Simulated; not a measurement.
Records of electronic-structure calculations.

Cr4InGaN2, from a guessed structure to a relaxed one. It takes space group P-6m2 (No. 187, hexagonal). Conventional cell: a = 2.957 Å, b = 2.957 Å, c = 12.339 Å, α = 90.00°, β = 90.00°, γ = 120.00°. In has 6 Cr at 2.85 Å and 6 In at 2.96 Å nearest. Ga has 6 Cr at 2.64 Å and 6 Ga at 2.96 Å nearest. Nearest to Cr lie 3 N at 1.97 Å. Cr has 3 N at 1.92 Å nearest. N has 6 Cr at 1.92 to 1.97 Å nearest. Farther neighbours and most contacts between anions are not listed. The calculation used DFT, PBEsol, plane-wave PAW, files of the set soft_1, scalar-relativistic, ferromagnetic start, cell and ions relaxed at zero pressure; PAW set soft_1, with cutoff 420 eV, 10×10×2 k-mesh, Fermi-Dirac occupations, smearing width 0.05 eV, collinear spin, PAW set soft 1, starting moments 0 0 3 3 3 3 0 0 μB. The space group, relaxed is P-6m2, the conventional cell is a = 2.957, b = 2.957, c = 12.339 Å; α = 90.0°, β = 90.0°, γ = 120.0° and the volume per atom is 11.68 Å³ (guess 11.89). The total moment is 1.23 μB in the cell of 8 atoms. It took 1 run, 2.7 min in all on 4 threads of Arm Neoverse V2, shared host (the runs of this entry). Cr4InGaN2 relaxes to P-6m2 with a = 2.957, b = 2.957 and c = 12.339 Å. The guessed volume was 2 % too large. In doubt: warnings of the run leave room for a lower electronic state, so energies may not be the lowest and differences between runs may mislead. The run is spin-polarised, with a total moment of 1.23 μB a cell (absolute 4.88). The program's warnings: earlier solves read negative, negative dielectric reading and seeded moment not kept.

```xyz
8
Lattice="2.9566 0.0000 0.0000 -1.4783 2.5605 0.0000 0.0000 0.0000 12.3389" Properties=species:S:1:pos:R:3 pbc="T T T"
In    0.0000    1.7070    0.0000
Ga    0.0000    0.0000    6.1694
Cr    0.0000    1.7070    4.1511
Cr    0.0000    0.0000    2.2765
Cr    0.0000    0.0000   10.0624
Cr    0.0000    1.7070    8.1877
N     1.4783    0.8535    3.1641
N     1.4783    0.8535    9.1748
```

[Logs are printed without paths, hosts, clocks, repeated set-up lines and the standing remarks that a program may print on its own settings, such as how far it seeks lower states.]

[Hosts, paths, dates, database ids (printed as entryN), source tags and the programs' standing remarks are cut or masked in the printed files.]
